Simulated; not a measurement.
# InCl3 bilayer (AB) in a perpendicular field, part 3 of 4

What dipole does a perpendicular field induce in the InCl3 bilayer (AB), and does the gap follow? A positive field points along +c.

Plane-wave DFT, PBE-D3(BJ), built-in PAW.

So far, gap on the k-mesh (eV): step 2 (relaxation) 3.69; step 3 (single point, field 0, start network) 3.69; step 6 (single point, field 0.5 V/Å) 2.76; step 7 (single point, field -0.3 V/Å) 3.20.

## (8) Response, atoms held

This step: plane-wave DFT, PBE-D3(BJ), built-in PAW; response to a field along the normal, atoms held.

The dipoles give the slope, and the difference of two potentials shows where the field is screened.

This step gave:

| Item | Value |
| --- | --- |
| equivalent conductor thickness p/(ε₀AE) | 8.006 Å |
| distance between the outer atoms | 8.910 Å |

The dipole of the cell by applied field:

```csv
applied field (V/Å),dipole of the cell (e·Å)
-0.300,-0.480
-0.100,-0.160
0.000,5.2e-6
0.100,0.160
0.500,0.801
```

Local field over the applied field, running mean. From the potentials at -0.1 and 0.1 V/Å; running mean over 2.5 Å. Table of local field over applied field by z:

```csv
z (Å),local field over applied field
4.5,1.000
5.0,0.999
5.5,0.996
6.0,0.986
6.5,0.955
7.0,0.878
7.5,0.745
8.0,0.582
8.5,0.422
9.0,0.300
9.5,0.234
10.0,0.212
10.5,0.207
11.0,0.215
11.5,0.241
12.0,0.309
12.5,0.410
13.0,0.498
13.5,0.525
14.0,0.485
14.5,0.391
15.0,0.294
15.5,0.234
16.0,0.213
16.5,0.207
17.0,0.214
17.5,0.241
18.0,0.318
18.5,0.449
19.0,0.612
19.5,0.772
20.0,0.897
20.5,0.963
21.0,0.988
21.5,0.997
22.0,0.999
22.5,1.000
```

Electrons, planar mean, per unit field. Induced electron density against z:

```csv
z (Å),induced electron density (e/Å³ per V/Å)
4.5,9.4e-7
5.0,3.9e-6
5.5,1.5e-5
6.0,5.6e-5
6.5,2.0e-4
7.0,6.2e-4
7.5,0.00171
8.0,0.00338
8.5,0.00270
9.0,8.3e-4
9.5,-4.4e-4
10.0,-0.00120
10.5,1.2e-4
11.0,0.00128
11.5,1.3e-4
12.0,-0.00110
12.5,-0.00294
13.0,-0.00243
13.5,2.5e-4
14.0,0.00279
14.5,0.00263
15.0,8.1e-4
15.5,-4.5e-4
16.0,-0.00119
16.5,1.2e-4
17.0,0.00132
17.5,1.1e-4
18.0,-0.00110
18.5,-0.00310
19.0,-0.00314
19.5,-0.00145
20.0,-5.1e-4
20.5,-1.6e-4
21.0,-4.5e-5
21.5,-1.2e-5
22.0,-3.0e-6
22.5,-7.5e-7
```

The smaller of the gaps on the path and on the k-mesh, counted as 0 under 0.03 eV; in a wide-gap layer a fall can come from a state in the tilted vacuum. Gap against applied field:

```csv
applied field (V/Å),gap (eV)
-0.300,3.20
-0.100,3.58
0.000,3.69
0.100,3.58
0.500,2.76
```

By hand: between -0.1 and 0.1 V/Å the dipole changes by 0.3202 e·Å, a slope of 1.601 e·Å²/V. A perfect conductor of thickness t has p = ε₀AEt, so t = 180.95 × 1.601 / 36.184 = 8.01 Å (e/ε₀ = 180.95 V·Å, A in Å²).

The induced dipole is that of a conductor 8.01 Å thick.

## (9) Field on, atoms free, field 0.1 V/Å

This step: plane-wave DFT, PBE-D3(BJ), built-in PAW.

Now the atoms may follow the field. A weak field makes forces of meV/Å to tens of meV/Å, so the force tolerance is set well below the usual one.

Input file input.yaml:

```yaml
crystal:
  lattice:
    - [6.4638752921, 0.0, 0.0]
    - [-3.231937646, 5.5978802098, 0.0]
    - [0.0, 0.0, 26.910178034]
  atoms:
    - { symbol: Cl, position: [0.6460720435, -0.0002381162, 0.3344459479] }
    - { symbol: Cl, position: [0.0002381162, 0.6463101597, 0.3344459479] }
    - { symbol: Cl, position: [0.3536898403, 0.3539279565, 0.3344459479] }
    - { symbol: In, position: [0.3333333333, 0.6666666667, 0.3887554592] }
    - { symbol: In, position: [0.6666666667, 0.3333333333, 0.3885999219] }
    - { symbol: Cl, position: [0.3523127346, 0.000419841, 0.4425869713] }
    - { symbol: Cl, position: [-0.000419841, 0.3518928936, 0.4425869713] }
    - { symbol: Cl, position: [0.6481071064, 0.6476872654, 0.4425869713] }
    - { symbol: Cl, position: [0.3143539321, 0.3329134923, 0.5574130287] }
    - { symbol: Cl, position: [0.6670865077, 0.9814404397, 0.5574130287] }
    - { symbol: Cl, position: [0.0185595603, 0.6856460679, 0.5574130287] }
    - { symbol: In, position: [0.0, 0.0, 0.6114000781] }
    - { symbol: In, position: [0.3333333333, 0.6666666667, 0.6112445408] }
    - { symbol: Cl, position: [0.0205946232, 0.3335714495, 0.6655540521] }
    - { symbol: Cl, position: [0.6664285505, 0.6870231737, 0.6655540521] }
    - { symbol: Cl, position: [0.3129768263, 0.9794053768, 0.6655540521] }
kpoints:
  mp_grid: { grid: [6, 6, 1] }
hamiltonian:
  xc: pbe
  dispersion: d3bj
scf:
  occupations: { method: fermi_dirac, width: 0.05 }
  convergence: { dr2_threshold: 1.0e-10 }
efield:
  axis: 3
  dipole_correction: true
  ramp_position: 0.9524
  ramp_width: 0.0951
  amplitude: 0.1
relax:
  f_tol: 0.001
  max_steps: 60
output:
  write_potential: true
  write_density: true
  volumetric_format: npy
```

Started as:

```bash
$ dft run input.yaml --threads 4 --pin off --max-ram 12288MiB --backend cpu --events-out ev --progress --plain --runs-dir out
```

Numbers of over 12 decimals in the logs are rounded to 6 here.

What it wrote:

```text
[...]
Crystal: 16 atoms, lattice volume = 973.718 Å³
Basis set: ecut = 420 eV, 19061 PW (Γ), exchange–correlation on 90×90×360 points (8 copies of the dense FFT grid, shifted against one another)
Bands: 84, of which v1, the nominal top of the filled ones, is band 68 counted from 1 (67 counted from 0)
Symmetry: 3 space group operations
k-points: 8 of 36 (time reversal used)
[...]
SCF iter   1: F=—  HF=-35368.610582 eV  |F-HF|=—  |Δ(HF+E_count)|=         —  Δρ=2.30e-2  dr2=8.79e0  ethr=3.10e-3  p=0.212 e·Å  D=3.95e-2 V/Å  ΔV_dip=-1.06 eV  dr2_dipole=2.66e-3  V_vac-E_F(+/−)=7.13/5.82 eV  ⟨swp⟩=6.1  Hψ=2679  notcnv=0  defer=29
[...]
SCF iter  12: F=-35365.803861 eV  HF=-35365.803861 eV  |F-HF|=4.37e-11  |Δ(HF+E_count)|=  1.53e-10  Δρ=3.70e-8  dr2=1.01e-11  ethr=1.00e-12  p=0.160 e·Å  D=2.98e-2 V/Å  ΔV_dip=-0.80 eV  dr2_dipole=3.60e-16  V_vac-E_F(+/−)=6.94/5.37 eV  ⟨swp⟩=6.9  Hψ=3464  notcnv=0
SCF 1 converged in 12 iterations: F = -35365.803861 eV  dr2 = 1.01e-11
[...]
relax step   1: F+E_penalty+E_count = -35365.80386079 eV  Δ(F+E_penalty+E_count) = +0.000e0 eV  max|allowed force component| = 7.709e-2 eV/Å  Δτ_max = 0.0000 Å  (12 SCF iters, accepted)
[...]
SCF iter   8: F=-35365.804554 eV  HF=-35365.804554 eV  |F-HF|=1.89e-10  |Δ(HF+E_count)|=  2.98e-10  Δρ=9.58e-8  dr2=9.15e-11  ethr=1.00e-12  p=0.182 e·Å  D=3.39e-2 V/Å  ΔV_dip=-0.91 eV  dr2_dipole=3.38e-14  V_vac-E_F(+/−)=6.89/5.43 eV  ⟨swp⟩=6.0  Hψ=4136  notcnv=0
SCF 2 converged in 8 iterations: F = -35365.804554 eV  dr2 = 9.15e-11
relax step   2: F+E_penalty+E_count = -35365.80455412 eV  Δ(F+E_penalty+E_count) = -6.933e-4 eV  max|allowed force component| = 2.908e-2 eV/Å  Δτ_max = 0.0113 Å  (8 SCF iters, accepted)
SCF iter   1: F=—  HF=-35365.805064 eV  |F-HF|=—  |Δ(HF+E_count)|=         —  Δρ=2.01e-4  dr2=3.22e-4  ethr=6.23e-6  p=0.182 e·Å  D=3.39e-2 V/Å  ΔV_dip=-0.91 eV  dr2_dipole=5.46e-5  V_vac-E_F(+/−)=6.89/5.43 eV  ⟨swp⟩=2.1  Hψ=1355  notcnv=0  defer=96
[...]
SCF iter   8: F=-35365.804680 eV  HF=-35365.804680 eV  |F-HF|=3.64e-11  |Δ(HF+E_count)|=  6.55e-11  Δρ=3.37e-8  dr2=2.74e-11  ethr=1.00e-12  p=0.177 e·Å  D=3.28e-2 V/Å  ΔV_dip=-0.88 eV  dr2_dipole=3.85e-13  V_vac-E_F(+/−)=6.91/5.42 eV  ⟨swp⟩=6.9  Hψ=3369  notcnv=0
SCF 3 converged in 8 iterations: F = -35365.804680 eV  dr2 = 2.74e-11
relax step   3: F+E_penalty+E_count = -35365.80467968 eV  Δ(F+E_penalty+E_count) = -1.256e-4 eV  max|allowed force component| = 1.913e-3 eV/Å  Δτ_max = 0.0053 Å  (8 SCF iters, accepted)
[...]
relax step   4: F+E_penalty+E_count = -35365.80468188 eV  Δ(F+E_penalty+E_count) = -2.199e-6 eV  max|allowed force component| = 2.051e-3 eV/Å  Δτ_max = 0.0024 Å  (7 SCF iters, accepted)
SCF iter   1: F=—  HF=-35365.804976 eV  |F-HF|=—  |Δ(HF+E_count)|=         —  Δρ=4.07e-5  dr2=8.94e-6  ethr=6.29e-8  p=0.176 e·Å  D=3.27e-2 V/Å  ΔV_dip=-0.88 eV  dr2_dipole=2.63e-7  V_vac-E_F(+/−)=6.91/5.42 eV  ⟨swp⟩=3.0  Hψ=1464  notcnv=0  defer=96
[...]
SCF iter   7: F=-35365.804684 eV  HF=-35365.804684 eV  |F-HF|=0.00e0  |Δ(HF+E_count)|=  7.28e-12  Δρ=2.49e-8  dr2=1.26e-11  ethr=1.00e-12  p=0.176 e·Å  D=3.28e-2 V/Å  ΔV_dip=-0.88 eV  dr2_dipole=1.73e-12  V_vac-E_F(+/−)=6.91/5.42 eV  ⟨swp⟩=6.0  Hψ=3161  notcnv=0
SCF 5 converged in 7 iterations: F = -35365.804684 eV  dr2 = 1.26e-11
relax step   5: F+E_penalty+E_count = -35365.80468379 eV  Δ(F+E_penalty+E_count) = -1.914e-6 eV  max|allowed force component| = 2.883e-4 eV/Å  Δτ_max = 0.0009 Å  (7 SCF iters, accepted)
[...]
the band table was solved once a step of the walk had ended and its energy, with any forces and stress, was formed, with the checks that follow a solve (4284 applications of the Hamiltonian). They found nothing against the state; the energy, forces and stress were not computed again (output.eigenvalues in the input reference)
[...]
SCF converged after 7 iterations
Free energy (F): -35365.804684 eV
[...]
Internal energy: -35365.804684 eV  (E = F + TS)
E sigma→0 (E₀):  -35365.804684 eV
Fermi energy:    -1.799954 eV
Dipole field:    D = 0.032759 V/Å  (p = 0.176282 e·Å, saw-weighted, corrected)
Work function:   not extracted (applied field tilts the vacuum); planar V_es + V_field profile in the machine report
[...]
--- Forces (eV/Å), atoms counted from 1 ---
  atom   1  Cl    -0.00000839     0.00005672    -0.00000251
  atom   2  Cl    -0.00004492    -0.00003563    -0.00000251
  atom   3  Cl     0.00005332    -0.00002109    -0.00000251
  atom   4  In    -0.00000000    -0.00000000     0.00022453
  atom   5  In     0.00000000     0.00000000    -0.00028841
  atom   6  Cl    -0.00001223    -0.00005368     0.00002506
  atom   7  Cl     0.00005260     0.00001625     0.00002506
  atom   8  Cl    -0.00004037     0.00003743     0.00002506
  atom   9  Cl    -0.00003790     0.00000461     0.00000829
  atom  10  Cl     0.00001496    -0.00003513     0.00000829
  atom  11  Cl     0.00002294     0.00003052     0.00000829
  atom  12  In    -0.00000000    -0.00000000    -0.00004528
  atom  13  In    -0.00000000     0.00000000    -0.00005689
  atom  14  Cl    -0.00004637    -0.00000125     0.00002406
  atom  15  Cl     0.00002427    -0.00003953     0.00002406
  atom  16  Cl     0.00002210     0.00004078     0.00002406
  max |Σ_I F_I| component: 1.35e-6 eV/Å
--- Band table (eV; the first three rows and the last of 8) ---
  k-point 0: bands = [... 64 lower, -3.8194, -3.8194, -3.7099, -3.7099, -0.0784, 0.3084, 0.4355, 0.6373, ... 12 higher]
  k-point 1: bands = [... 64 lower, -3.8806, -3.8570, -3.7391, -3.7153, 0.0949, 0.3993, 0.4331, 0.6120, ... 12 higher]
  k-point 2: bands = [... 64 lower, -3.8987, -3.8024, -3.7971, -3.7740, 0.3094, 0.4215, 0.4926, 0.5990, ... 12 higher]
  k-point 7: bands = [... 64 lower, -3.8717, -3.7894, -3.7079, -3.7021, 0.2962, 0.3569, 0.5179, 0.5565, ... 12 higher]
--- Relaxed structure (5 steps of the walk, 5 accepted, 0 SCFs on fresh bases) ---
  F+E_penalty+E_count = -35365.80468379 eV   max|allowed force component| = 2.883e-4 eV/Å
  atoms:
    - { symbol: Cl, position: [0.645787, -0.000249149, 0.334312] }
    - { symbol: Cl, position: [0.000249149, 0.646036, 0.334312] }
    - { symbol: Cl, position: [0.353964, 0.354213, 0.334312] }
    - { symbol: In, position: [0.333333, 0.666667, 0.388839] }
    - { symbol: In, position: [0.666667, 0.333333, 0.388673] }
    - { symbol: Cl, position: [0.351872, 0.000421418, 0.442435] }
    - { symbol: Cl, position: [-0.000421418, 0.351450, 0.442435] }
    - { symbol: Cl, position: [0.648550, 0.648128, 0.442435] }
    - { symbol: Cl, position: [0.313932, 0.332932, 0.557447] }
    - { symbol: Cl, position: [0.667068, 0.981000, 0.557447] }
    - { symbol: Cl, position: [0.019000, 0.686068, 0.557447] }
[...]
- { symbol: In, position: [0.333333, 0.666667, 0.611517] }
    - { symbol: Cl, position: [0.020041, 0.333561, 0.665573] }
    - { symbol: Cl, position: [0.666439, 0.686480, 0.665573] }
    - { symbol: Cl, position: [0.313520, 0.979959, 0.665573] }
```

The job ended after 78 s (4 threads of Arm Neoverse V1, shared host; peak memory 1.9 GiB).

The steps of the relaxation:

```csv
step,energy less that of the first step (eV),largest force component (eV/Å)
1,0.0000,0.0771
2,-0.0007,0.0291
3,-0.0008,0.0019
4,-0.0008,0.0021
5,-0.0008,0.0003
```

The run keeps the 3 symmetry operations that it works with, so distortions that break them were not tested.

Final coordinates:

```xyz
16
Lattice="6.4639 0.0000 0.0000 -3.2319 5.5979 0.0000 0.0000 0.0000 26.9102" Properties=species:S:1:pos:R:3
Cl    4.1751   -0.0014    8.9964
Cl   -2.0863    3.6164    8.9964
Cl    1.1432    1.9828    8.9964
In    0.0000    3.7319   10.4637
In    3.2319    1.8660   10.4593
Cl    2.2731    0.0024   11.9060
Cl   -1.1386    1.9674   11.9060
Cl    2.0974    3.6281   11.9060
Cl    0.9532    1.8637   15.0010
Cl    1.1413    5.4915   15.0010
Cl   -2.0945    3.8405   15.0010
In    0.0000    0.0000   16.4601
In    0.0000    3.7319   16.4560
Cl   -0.9485    1.8672   17.9107
Cl    2.0891    3.8428   17.9107
Cl   -1.1406    5.4857   17.9107
```

This step gave:

- gap on the k-mesh: 3.622 eV
- dipole along the normal: 0.1763 e·Å

The relaxation took 5 steps and lowered the energy by 8.2e-4 eV; the largest force on the free atoms ends at 2.9e-4 eV/Å.

The dipole is 0.176 e·Å, and the gap on the mesh 3.622 eV.

## (10) Relaxing in the field, field -0.1 V/Å

The opposite sign, again from the field-free geometry; the difference of the two cancels what relaxes without a field.

input.yaml: that of step 9 with these lines changed.

```diff
@@ -35,3 +35,3 @@
   ramp_width: 0.0951
-  amplitude: 0.1
+  amplitude: -0.1
 relax:
```

What it wrote:

```text
[...]
Crystal: 16 atoms, lattice volume = 973.718 Å³
Basis set: ecut = 420 eV, 19061 PW (Γ), exchange–correlation on 90×90×360 points (8 copies of the dense FFT grid, shifted against one another)
Bands: 84, of which v1, the nominal top of the filled ones, is band 68 counted from 1 (67 counted from 0)
Symmetry: 3 space group operations
k-points: 8 of 36 (time reversal used)
[...]
- { symbol: Cl, position: [0.667088, 0.981883, 0.557565] }
    - { symbol: Cl, position: [0.018117, 0.685205, 0.557565] }
    - { symbol: In, position: [2.062569396248786e-18, -1.521524122848657e-17, 0.611327] }
    - { symbol: In, position: [0.333333, 0.666667, 0.611161] }
    - { symbol: Cl, position: [0.020880, 0.333582, 0.665688] }
    - { symbol: Cl, position: [0.666418, 0.687297, 0.665688] }
    - { symbol: Cl, position: [0.312703, 0.979120, 0.665688] }
[key lines of the parts left out:]
SCF converged after 7 iterations
Free energy (F): -35365.804684 eV
Fermi energy:    -1.800134 eV
Dipole field:    D = -0.032759 V/Å  (p = -0.176282 e·Å, saw-weighted, corrected)
```

Run time: 77 s. Hardware: 4 threads; peak memory 1.9 GiB.

Relaxation path:

```csv
step,energy less that of the first step (eV),largest force component (eV/Å)
1,0.0000,0.0771
2,-0.0007,0.0291
3,-0.0008,0.0019
4,-0.0008,0.0021
5,-0.0008,0.0003
```

Forces are held to the 3 operations that the run works with; a distortion that breaks them can't arise in this run.

The relaxed structure:

```xyz
16
Lattice="6.4639 0.0000 0.0000 -3.2319 5.5979 0.0000 0.0000 0.0000 26.9102" Properties=species:S:1:pos:R:3
Cl    4.1804   -0.0013    8.9995
Cl   -2.0891    3.6210    8.9995
Cl    1.1406    1.9781    8.9995
In    0.0000    3.7319   10.4541
In    3.2319    1.8660   10.4501
Cl    2.2787    0.0022   11.9092
Cl   -1.1413    1.9723   11.9092
Cl    2.0945    3.6233   11.9092
Cl    0.9588    1.8636   15.0042
Cl    1.1386    5.4965   15.0042
Cl   -2.0974    3.8357   15.0042
In    0.0000    0.0000   16.4509
In    0.0000    3.7319   16.4465
Cl   -0.9432    1.8674   17.9138
Cl    2.0863    3.8474   17.9138
Cl   -1.1432    5.4810   17.9138
```

Numbers from this step:

- dipole along the normal: -0.1763 e·Å

The relaxation took 5 steps and lowered the energy by 8.2e-4 eV; the largest force on the free atoms ends at 2.9e-4 eV/Å.

The dipole is -0.176 e·Å, and the gap on the mesh 3.622 eV.

## (11) Response, atoms relaxed

This step: plane-wave DFT, PBE-D3(BJ), built-in PAW; response to a field along the normal, atoms relaxed.

The same analysis on the two relaxed runs holds the ionic part too; their mesh is coarser, so small differences from the held value can come from that.

Numbers from this step:

```
equivalent conductor thickness p/(ε₀AE) : 8.816 Å
distance between the outer atoms        : 8.914 Å
```

Dipole of the cell against applied field:

```csv
applied field (V/Å),dipole of the cell (e·Å)
-0.1000,-0.176
0.1000,0.176
```

Local field over the applied field, running mean. From the potentials at -0.1 and 0.1 V/Å; running mean over 2.5 Å. The local field over applied field by z:

```csv
z (Å),local field over applied field
4.5,1.000
5.0,0.999
5.5,0.996
6.0,0.984
6.5,0.946
7.0,0.823
7.5,0.726
8.0,0.695
8.5,0.627
9.0,0.316
9.5,0.0785
10.0,-0.149
10.5,-0.156
11.0,-0.110
11.5,0.115
12.0,0.362
12.5,0.617
13.0,0.532
13.5,0.468
14.0,0.559
14.5,0.597
15.0,0.309
15.5,0.0799
16.0,-0.145
16.5,-0.157
17.0,-0.116
17.5,0.115
18.0,0.371
18.5,0.661
19.0,0.699
19.5,0.735
20.0,0.854
20.5,0.957
21.0,0.987
21.5,0.997
22.0,0.999
22.5,1.000
```

The induced electron density oscillates, so the rows of the table below give means over windows of 2.54 Å about each position, cut where the curve ends. Its maxima inside the range that stand out by 2 % of the span (Å: e/Å³ per V/Å): 8.4: 0.0108, 10.9: 0.0480, 14.4: 0.0108, 16.9: 0.0484. Its minima: 10.0: -0.0484, 12.6: -0.0108, 16.0: -0.0480, 18.5: -0.0108.

Electrons, planar mean, per unit field. Table of induced electron density by z; means over each step:

z (Å), induced electron density (e/Å³ per V/Å) and a bar from the least value:
```
     5.31     0.0000 ################
     7.85     0.0037 #######################
    10.39    -0.0001 ################
    12.93    -0.0017 #############
    15.47    -0.0088 
    18.01     0.0074 ##############################
    20.55    -0.0005 ###############
```

The induced dipole is that of a conductor 8.82 Å thick.

(Part 3 of 4 ends here.)

[Logs are printed without paths, hosts, clocks, repeated set-up lines and the standing remarks that a program may print on its own settings, such as how far it seeks lower states.]

[Hosts, paths, dates, database ids (printed as entryN), source tags and the programs' standing remarks are cut or masked in the printed files.]

[Maps of the electrostatic potential energy from the program leave out the sawtooth potential of an applied field or a dipole correction, so their vacuum need not be flat; planar profiles and work functions include it.]
